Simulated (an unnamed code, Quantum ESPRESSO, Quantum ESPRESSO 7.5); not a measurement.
# Ballistic transmission: vacuum gap of 4.0 Å between two Pb(111) faces

How well does the junction conduct in the ballistic limit? It is: vacuum gap of 4.0 Å between two Pb(111) faces.

Main program and level: Quantum ESPRESSO 7.5; plane-wave DFT, PBE, GBRV ultrasoft pseudopotentials (cross-check by the unnamed code with PAW datasets).

**1. Starting point**

The cell holds 12 atoms: 12 Pb. Cell: a = 3.557 Å, b = 3.557 Å, c = 35.945 Å, α = 90.0°, β = 90.0°, γ = 60.0°. It derives from Pb. Regions: left lead, 6 atoms (6 Pb); right lead, 6 atoms (6 Pb). The structure is stacked along c, and the current runs across the ab planes.

Coordinates:

```cif
data_structure
_symmetry_space_group_name_H-M 'P 1'
_symmetry_Int_Tables_number 1
_cell_length_a 3.5567
_cell_length_b 3.5567
_cell_length_c 35.9448
_cell_angle_alpha 90.000
_cell_angle_beta 90.000
_cell_angle_gamma 60.000
_cell_volume 393.80
loop_
_atom_site_label
_atom_site_type_symbol
_atom_site_fract_x
_atom_site_fract_y
_atom_site_fract_z
_atom_site_occupancy
Pb1 Pb 0.00000 0.00000 0.00000 1
Pb2 Pb 0.33333 0.33333 0.08079 1
Pb3 Pb 0.66667 0.66667 0.16159 1
Pb4 Pb 0.00000 0.00000 0.24238 1
Pb5 Pb 0.33333 0.33333 0.32317 1
Pb6 Pb 0.66667 0.66667 0.40396 1
Pb7 Pb 0.00000 0.00000 0.51524 1
Pb8 Pb 0.33333 0.33333 0.59604 1
Pb9 Pb 0.66667 0.66667 0.67683 1
Pb10 Pb 0.00000 0.00000 0.75762 1
Pb11 Pb 0.33333 0.33333 0.83841 1
Pb12 Pb 0.66667 0.66667 0.91921 1
```

**2. SCF with pw.x**

One periodic cell holds a stretch of lead, the junction and more lead; the atoms stay as built.

The input, scf.in:

```
&control
  prefix = 'scf'
  outdir = './out'
  pseudo_dir = './pseudo'
  calculation = 'scf'
  tprnfor = .true.
/
&system
  ibrav = 0
  nat = 12
  ntyp = 1
  ecutwfc = 40
  ecutrho = 200
  occupations = 'smearing'
  smearing = 'mv'
  degauss = 0.01
/
&electrons
  conv_thr = 1e-07
  mixing_beta = 0.25
  electron_maxstep = 120
  mixing_mode = 'local-TF'
/
ATOMIC_SPECIES
  Pb  207.2000  pb_pbe_v1.uspp.F.UPF
CELL_PARAMETERS angstrom
  3.55674710936833 0.00000000000000 0.00000000000000
  1.77837355468417 3.08023335154985 0.00000000000000
  0.00000000000000 0.00000000000000 35.94479039426199
ATOMIC_POSITIONS crystal
  Pb  0.000000000000 0.000000000000 0.000000000000
  Pb  0.333333333000 0.333333333000 0.080792566104
  Pb  0.666666667000 0.666666667000 0.161585132208
  Pb  0.000000000000 0.000000000000 0.242377698312
  Pb  0.333333333000 0.333333333000 0.323170264416
  Pb  0.666666667000 0.666666667000 0.403962830520
  Pb  0.000000000000 0.000000000000 0.515244603376
  Pb  0.333333333000 0.333333333000 0.596037169480
  Pb  0.666666667000 0.666666667000 0.676829735584
  Pb  0.000000000000 0.000000000000 0.757622301688
  Pb  0.333333333000 0.333333333000 0.838414867792
  Pb  0.666666667000 0.666666667000 0.919207433896
K_POINTS automatic
  8 8 1 0 0 0
```

Started as:

```
> OMP_NUM_THREADS=1 mpirun -n 4 pw.x -nk 4 -in scf.in > scf.out
```

Output:

```text
Program PWSCF v.7.5 starts
[citation notice left out]

     Parallel version (MPI & OpenMP), running on       4 processor cores
     Number of MPI processes:                 4
     Threads/MPI process:                     1

     MPI processes distributed on     1 nodes
[...]
Current dimensions of program PWSCF are:
     Max number of different atomic species (ntypx) = 10
     Max number of k-points (npk) =  40000
     Max angular momentum in pseudopotentials (lmaxx) =  4
     Message from routine setup:
     using ibrav=0 with symmetry is DISCOURAGED, use correct ibrav instead

     K-points division:     npool     =       4
     Subspace diagonalization in iterative solution of the eigenvalue problem:
     a serial algorithm will be used

     G-vector sticks info
     --------------------
     sticks:   dense  smooth     PW     G-vecs:    dense   smooth      PW
     Sum         625     499    151               126665    91047   15651

     Using Slab Decomposition

     bravais-lattice index     =            0
     lattice parameter (alat)  =       6.7213  a.u.
     unit-cell volume          =    2657.4748 (a.u.)^3
     number of atoms/cell      =           12
     number of atomic types    =            1
     number of electrons       =       168.00
     number of Kohn-Sham states=          101
     kinetic-energy cutoff     =      40.0000  Ry
     charge density cutoff     =     200.0000  Ry
     scf convergence threshold =      1.0E-07
     mixing beta               =       0.2500
     number of iterations used =            8  local-TF  mixing
     Exchange-correlation= SLA  PW   PBE  PBE
                           (   1   4   3   4   0   0   0)

     celldm(1)=   6.721278  celldm(2)=   0.000000  celldm(3)=   0.000000
     celldm(4)=   0.000000  celldm(5)=   0.000000  celldm(6)=   0.000000

     crystal axes: (cart. coord. in units of alat)
               a(1) = (   1.000000   0.000000   0.000000 )
               a(2) = (   0.500000   0.866025   0.000000 )
               a(3) = (   0.000000   0.000000  10.106086 )

     reciprocal axes: (cart. coord. in units 2 pi/alat)
               b(1) = (  1.000000 -0.577350  0.000000 )
               b(2) = (  0.000000  1.154701  0.000000 )
               b(3) = (  0.000000  0.000000  0.098950 )

     PseudoPot. # 1 for Pb read from file:
     ./pseudo/pb_pbe_v1.uspp.F.UPF
     Pseudo is Ultrasoft + core correction, Zval = 14.0
     Generated by new atomic code, or converted to UPF format
     Using radial grid of  899 points,  6 beta functions with:
                l(1) =   0
                l(2) =   0
                l(3) =   1
                l(4) =   1
                l(5) =   2
                l(6) =   2
     Q(r) pseudized with  6 coefficients,  rinner =    1.000   1.000   1.000
                                                       1.000   1.000

     atomic species   valence    mass     pseudopotential
     Pb               14.00   207.20000     Pb( 1.00)

      6 Sym. Ops. (no inversion) found

   Cartesian axes

     site n.     atom                  positions (alat units)
         1        Pb     tau(   1) = (   0.0000000   0.0000000   0.0000000  )
         2        Pb     tau(   2) = (   0.5000000   0.2886751   0.8164966  )
         3        Pb     tau(   3) = (   1.0000000   0.5773503   1.6329932  )
         4        Pb     tau(   4) = (   0.0000000   0.0000000   2.4494897  )
         5        Pb     tau(   5) = (   0.5000000   0.2886751   3.2659863  )
         6        Pb     tau(   6) = (   1.0000000   0.5773503   4.0824829  )
         7        Pb     tau(   7) = (   0.0000000   0.0000000   5.2071060  )
         8        Pb     tau(   8) = (   0.5000000   0.2886751   6.0236026  )
         9        Pb     tau(   9) = (   1.0000000   0.5773503   6.8400992  )
        10        Pb     tau(  10) = (   0.0000000   0.0000000   7.6565958  )
        11        Pb     tau(  11) = (   0.5000000   0.2886751   8.4730923  )
        12        Pb     tau(  12) = (   1.0000000   0.5773503   9.2895889  )

     number of k points=    10  Marzari-Vanderbilt smearing, width (Ry)=  0.0100
                       cart. coord. in units 2pi/alat
        k(    1) = (   0.0000000   0.0000000   0.0000000), wk =   0.0312500
        k(    2) = (   0.0000000   0.1443376   0.0000000), wk =   0.1875000
        k(    3) = (   0.0000000   0.2886751   0.0000000), wk =   0.1875000
        k(    4) = (   0.0000000   0.4330127   0.0000000), wk =   0.1875000
        k(    5) = (   0.0000000  -0.5773503   0.0000000), wk =   0.0937500
        k(    6) = (   0.1250000   0.2165064   0.0000000), wk =   0.1875000
        k(    7) = (   0.1250000   0.3608439   0.0000000), wk =   0.3750000
        k(    8) = (   0.1250000  -0.6495191   0.0000000), wk =   0.3750000
        k(    9) = (   0.2500000  -0.7216878   0.0000000), wk =   0.1875000
        k(   10) = (   0.2500000  -0.5773503   0.0000000), wk =   0.1875000

     Dense  grid:   126665 G-vectors     FFT dimensions: (  32,  32, 320)

     Smooth grid:    91047 G-vectors     FFT dimensions: (  27,  27, 288)

     Estimated max dynamical RAM per process >     290.75 MB

     Estimated total dynamical RAM >       1.05 GB

     Check: negative core charge=   -0.000009

     Initial potential from superposition of free atoms

     starting charge     167.9718, renormalised to     168.0000

     negative rho (up, down):  1.911E-01 0.000E+00
     Starting wfcs are  108 randomized atomic wfcs

     total cpu time spent up to now is        3.1 secs

     per-process dynamical memory:   167.3 Mb

     Self-consistent Calculation

     iteration #  1     ecut=    40.00 Ry     beta= 0.25
     Davidson diagonalization with overlap
     ethr =  1.00E-02,  avg # of iterations =  2.1

     Threshold (ethr) on eigenvalues was too large:
     Diagonalizing with lowered threshold

     Davidson diagonalization with overlap
     ethr =  3.61E-05,  avg # of iterations =  5.0

     negative rho (up, down):  1.907E-01 0.000E+00

     total cpu time spent up to now is       20.1 secs

     total energy              =   -1969.88060354 Ry
     estimated scf accuracy    <       0.06799183 Ry

     iteration #  2     ecut=    40.00 Ry     beta= 0.25
[...]
negative rho (up, down):  1.901E-01 0.000E+00

[...]
total energy              =   -1969.86965562 Ry
     estimated scf accuracy    <       0.04611372 Ry

     iteration #  3     ecut=    40.00 Ry     beta= 0.25
[...]
negative rho (up, down):  1.916E-01 0.000E+00

[...]
-6.9103  -6.9102  -6.9032  -6.9032  -6.9027  -6.9022  -6.9022  -6.9021
    -6.8884  -6.8884  -6.8882  -6.8882  -6.8788  -6.8788  -6.8776  -6.8776
    -6.8620  -6.8620  -6.8620  -6.8620  -6.8145  -6.8145  -6.8134  -6.8134
    -6.7971  -6.7971  -6.7860  -6.7860  -6.7837  -6.7837  -6.7710  -6.7710
    -6.7598  -6.7598  -6.7481  -6.7481  -6.7157  -6.7157  -6.6969  -6.6969
    -6.6918  -6.6918  -6.6858  -6.6858  -1.2821  -1.1941  -1.0492  -0.8224
    -0.6150  -0.2467   0.0390   0.5175   0.8400   1.3683   1.6384   1.9569
     6.2525   6.8037   7.1032   8.3544   8.6686  10.3510  10.6864  12.6110
    12.9869  14.9591  15.4201  15.4627  15.4627  15.5275  15.5275  15.6378
    15.6378  15.7984  15.7984  15.9382  15.9383  16.1700  16.1700  16.3413
    16.3413  16.5918  16.5919  16.7456  16.7456

          k = 0.0000 0.1443 0.0000 ( 11349 PWs)   bands (ev):

    -6.9671  -6.9668  -6.9441  -6.9415  -6.9406  -6.9350  -6.9346  -6.9247
    -6.9182  -6.9170  -6.9140  -6.9135  -6.9122  -6.9091  -6.9084  -6.8980
    -6.8950  -6.8920  -6.8905  -6.8876  -6.8874  -6.8852  -6.8823  -6.8804
    -6.8803  -6.8743  -6.8716  -6.8670  -6.8607  -6.8602  -6.8573  -6.8556
    -6.8539  -6.8505  -6.8350  -6.8341  -6.8310  -6.8238  -6.8210  -6.8125
    -6.8061  -6.7958  -6.7954  -6.7913  -6.7858  -6.7825  -6.7744  -6.7702
    -6.7646  -6.7590  -6.7559  -6.7475  -6.7293  -6.7146  -6.7145  -6.7109
    -6.7078  -6.6960  -6.6895  -6.6839  -1.0284  -0.9405  -0.7962  -0.5704
    -0.3648   0.0005   0.2824   0.7535   1.0695   1.5837   1.8447   2.1498
     6.5461   7.0763   7.3647   8.5765   8.8738  10.4933  10.8014  12.5232
    12.8878  13.1597  13.2461  13.4159  13.5885  13.8386  14.0073  14.2502
    14.4669  14.5780  14.6567  14.8179  14.8527  14.8965  14.9933  15.1114
    15.2522  15.4175  15.4932  15.6406  15.8559

          k = 0.0000 0.2887 0.0000 ( 11338 PWs)   bands (ev):

    -7.0069  -7.0049  -6.9820  -6.9673  -6.9640  -6.9478  -6.9353  -6.9339
    -6.9274  -6.9226  -6.9164  -6.9115  -6.9030  -6.8951  -6.8945  -6.8916
    -6.8892  -6.8891  -6.8863  -6.8810  -6.8739  -6.8694  -6.8662  -6.8626
    -6.8599  -6.8505  -6.8403  -6.8303  -6.8270  -6.8261  -6.8227  -6.8208
    -6.8094  -6.8036  -6.8002  -6.7935  -6.7916  -6.7900  -6.7855  -6.7770
    -6.7746  -6.7683  -6.7668  -6.7591  -6.7591  -6.7552  -6.7550  -6.7514
    -6.7490  -6.7475  -6.7456  -6.7439  -6.7396  -6.7377  -6.7351  -6.7297
    -6.7123  -6.6920  -6.6857  -6.6788  -0.2737  -0.1874  -0.0461   0.1745
     0.3727   0.7248   0.9928   1.4346   1.7292   2.1919   2.4237   2.6833
     7.3792   7.7969   8.0779   8.9681   9.1301   9.6242  10.0778  10.2363
    10.4389  10.4794  10.6893  10.8700  11.1993  11.6303  11.8734  12.0240
    12.1248  12.3724  12.9270  13.3352  13.4333  13.5942  13.7056  13.8380
    14.0255  14.0653  14.4454  14.6554  14.7385

          k = 0.0000 0.4330 0.0000 ( 11360 PWs)   bands (ev):

    -7.0469  -7.0426  -7.0163  -6.9969  -6.9920  -6.9712  -6.9640  -6.9575
    -6.9523  -6.9486  -6.9343  -6.9332  -6.9296  -6.9211  -6.9115  -6.9111
    -6.9078  -6.9076  -6.9015  -6.8984  -6.8955  -6.8918  -6.8799  -6.8732
    -6.8695  -6.8555  -6.8479  -6.8402  -6.8354  -6.8044  -6.7849  -6.7819
    -6.7794  -6.7667  -6.7662  -6.7571  -6.7492  -6.7444  -6.7429  -6.7280
    -6.7241  -6.7219  -6.7176  -6.7145  -6.7126  -6.7097  -6.7082  -6.7028
    -6.7007  -6.6983  -6.6973  -6.6926  -6.6898  -6.6847  -6.6842  -6.6838
    -6.6772  -6.6710  -6.6677  -6.6652   0.9157   0.9939   1.1246   1.3185
     1.5000   1.7863   2.0388   2.3445   2.6357   2.8956   3.1179   3.2437
     7.2215   7.3484   7.5478   7.7046   7.8502   7.9705   8.0737   8.2962
     8.7668   9.0167   9.0900   9.4505   9.5971   9.7946  10.1630  10.9860
    11.4735  12.3781  12.4651  12.5414  12.5697  12.7330  12.8077  12.9952
    13.1012  13.2201  13.6297  13.9161  14.2266

          k = 0.0000-0.5774 0.0000 ( 11378 PWs)   bands (ev):

    -7.0632  -7.0577  -7.0298  -7.0068  -7.0036  -6.9862  -6.9845  -6.9701
    -6.9602  -6.9555  -6.9547  -6.9403  -6.9362  -6.9291  -6.9288  -6.9176
    -6.9169  -6.9150  -6.9100  -6.9084  -6.9083  -6.9022  -6.8894  -6.8795
    -6.8775  -6.8731  -6.8714  -6.8522  -6.8409  -6.8055  -6.7822  -6.7665
    -6.7628  -6.7596  -6.7440  -6.7374  -6.7282  -6.7252  -6.7158  -6.7133
    -6.7079  -6.7047  -6.6998  -6.6997  -6.6976  -6.6924  -6.6845  -6.6804
    -6.6758  -6.6757  -6.6710  -6.6683  -6.6654  -6.6585  -6.6584  -6.6564
    -6.6480  -6.6450  -6.6415  -6.6411   2.0436   2.0596   2.1076   2.1803
     2.2542   2.3882   2.5160   2.7094   2.8573   3.0879   3.1857   3.3094
     6.2042   6.3606   6.5654   6.9341   7.1133   7.1731   7.3726   7.5627
     7.6960   7.8615   8.0000   8.0474  10.5990  10.6661  11.0254  11.1856
    11.2957  11.4912  12.0121  12.1574  12.2634  12.3934  12.4279  12.6936
    12.6938  12.9193  13.3335  13.6200  14.0098

          k = 0.1250 0.2165 0.0000 ( 11337 PWs)   bands (ev):

    -6.9662  -6.9647  -6.9608  -6.9584  -6.9410  -6.9364  -6.9318  -6.9305
    -6.9249  -6.9236  -6.9057  -6.9054  -6.9022  -6.9022  -6.8937  -6.8931
    -6.8898  -6.8865  -6.8807  -6.8779  -6.8759  -6.8672  -6.8656  -6.8649
    -6.8636  -6.8588  -6.8519  -6.8454  -6.8445  -6.8363  -6.8300  -6.8279
    -6.8275  -6.8221  -6.8202  -6.8166  -6.8143  -6.8129  -6.8107  -6.8080
    -6.7949  -6.7823  -6.7794  -6.7766  -6.7725  -6.7681  -6.7671  -6.7646
    -6.7551  -6.7540  -6.7498  -6.7416  -6.7372  -6.7263  -6.7228  -6.7180
    -6.7066  -6.6955  -6.6933  -6.6902  -0.5236  -0.4366  -0.2940  -0.0712
     0.1298   0.4874   0.7602   1.2138   1.5154   1.9984   2.2393   2.5160
     7.1137   7.5906   7.8517   8.9318   9.1728  10.4500  10.6259  11.4652
    11.4714  11.4993  11.6101  11.6283  11.7554  11.9806  12.2354  12.3683
    12.4315  12.5798  12.8242  13.3564  13.5217  13.6376  13.7003  13.9539
    14.1072  14.3500  14.4326  14.7384  14.7556

[...]
the Fermi energy is    10.2027 ev

!    total energy              =   -1969.87398324 Ry
     estimated scf accuracy    <       0.00000006 Ry
     smearing contrib. (-TS)   =      -0.00118477 Ry
     internal energy E=F+TS    =   -1969.87279847 Ry

     The total energy is F=E-TS. E is the sum of the following terms:
     one-electron contribution =    -511.50051808 Ry
     hartree contribution      =     377.85086302 Ry
     xc contribution           =    -760.39345374 Ry
     ewald contribution        =   -1075.82968967 Ry

     convergence has been achieved in   8 iterations

     negative rho (up, down):  1.946E-01 0.000E+00

     Forces acting on atoms (cartesian axes, Ry/au):

     atom    1 type  1   force =     0.00000000    0.00000000   -0.00061846
     atom    2 type  1   force =     0.00000000    0.00000000   -0.00019705
     atom    3 type  1   force =     0.00000000    0.00000000   -0.00035880
     atom    4 type  1   force =     0.00000000    0.00000000    0.00202428
     atom    5 type  1   force =     0.00000000    0.00000000    0.00535976
     atom    6 type  1   force =     0.00000000    0.00000000    0.00194265
     atom    7 type  1   force =     0.00000000    0.00000000   -0.00193706
     atom    8 type  1   force =     0.00000000    0.00000000   -0.00537506
     atom    9 type  1   force =     0.00000000    0.00000000   -0.00201466
     atom   10 type  1   force =     0.00000000    0.00000000    0.00036291
     atom   11 type  1   force =     0.00000000    0.00000000    0.00021619
     atom   12 type  1   force =     0.00000000    0.00000000    0.00059532

     Total force =     0.008625     Total SCF correction =     0.001388
     SCF correction compared to forces is large: reduce conv_thr to get better values

[...]
=------------------------------------------------------------------------------=
   JOB DONE.
=------------------------------------------------------------------------------=
```

Wall time 1.9 min (4 MPI ranks of Arm Neoverse V2, shared host); peak memory 1.2 GiB.

Read from the output:

| Item | Value |
| --- | --- |
| free energy | -26801.5009 eV |
| Fermi energy | 10.20 eV |

The program's own clock; routines nest. Time by routine:

```tsv
routine	wall time (s)	calls
PWSCF	111.1	1
electrons	106.4	1
c_bands	94.78	9
cegterg	82.35	27
h_psi	46.96	179
fftw	33.8	19475
vloc_psi	31.84	179
calbec	10.55	218
sum_band	8.81	9
add_vuspsi	7.44	179
s_psi	7.42	179
h_psi:calbec	7.27	179
init_run	3.07	1
wfcinit	2.6	1
```

The run needed 8 iterations to bring the estimated error under 1e-07 Ry; the largest force on any atom, held or free, is 0.14 eV/Å.

(Part 1 of 4 ends here.)

[Logs are printed without paths, hosts, clocks, repeated set-up lines and the standing remarks that a program may print on its own settings, such as how far it seeks lower states.]

[Hosts, paths, dates, database ids (printed as entryN), source tags and the programs' standing remarks are cut or masked in the printed files.]

[Maps of the electrostatic potential energy from the unnamed code leave out the sawtooth potential of an applied field or a dipole correction, so their vacuum need not be flat; planar profiles and work functions include it.]
